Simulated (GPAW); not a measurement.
Entries from a set of simulations; values are calculated unless marked as measured.

## H2 in line between two Mo chains: converging a transmission

The cell holds 16 atoms: 14 Mo and 2 H. Its edges and angles: a = 9.000 Å, b = 9.000 Å, c = 32.863 Å, α = 90.0°, β = 90.0°, γ = 90.0°. Regions: left lead, 7 atoms (7 Mo); channel, 2 atoms (2 H); right lead, 7 atoms (7 Mo). Vacuum lies along a and b. The structure is stacked along c, and the current runs across the ab planes.

- method: GPAW LCAO, PAW setups; Landauer transmission from Green's functions with principal layers (ASE), zero bias (and 1 further level or step)
- program: GPAW 26.7.0
- settings of one run: DZP basis, PBE, grid spacing 0.2 Å, smearing width 0.1 eV, energies (-2, 2, 0.05) eV, broadening 0.0001 eV, 1×1×3 SCF mesh, 10 k-points along the leads, period 11.25 Å, temperature 200 K, bias (0.1, 0.2, 0.5, 1, 1.5, 2) V
- cost: 19 runs, 2.4 h in all on 2 threads of Intel Xeon Platinum 8259CL at 2.50GHz (Skylake/Cascade Lake), shared host (the runs of this entry)
- notes: The geometry was built from estimated bond lengths and not relaxed, so the numbers describe this model structure. The run had no spin polarisation, so a magnetic state, which chains and small molecules with open shells often have, wasn’t tested. The currents use the zero-bias T(E) throughout, which holds only while the bias is small against the distance to the nearest feature.
- conductance at the base settings: 1.75 G₀
- range over the width of the vacuum box (5 to 13 Å): 1.74 to 1.77 G₀
- range over the broadening (1.0e-6 to 0.05 eV): 1.74 to 5.85 G₀
- range over the grid spacing (0.14 to 0.3 Å): 1.75 to 1.76 G₀
- range over the density threshold (1.0e-6 to 0.1): 1.75 to 1.80 G₀

At the base settings the conductance, averaged at 200 K, is 1.75 G₀. In the width of the vacuum box, no value tried moves the conductance by 3 %.

[Hosts, paths, dates, database ids (printed as entryN), source tags and the programs' standing remarks are cut or masked in the printed files.]
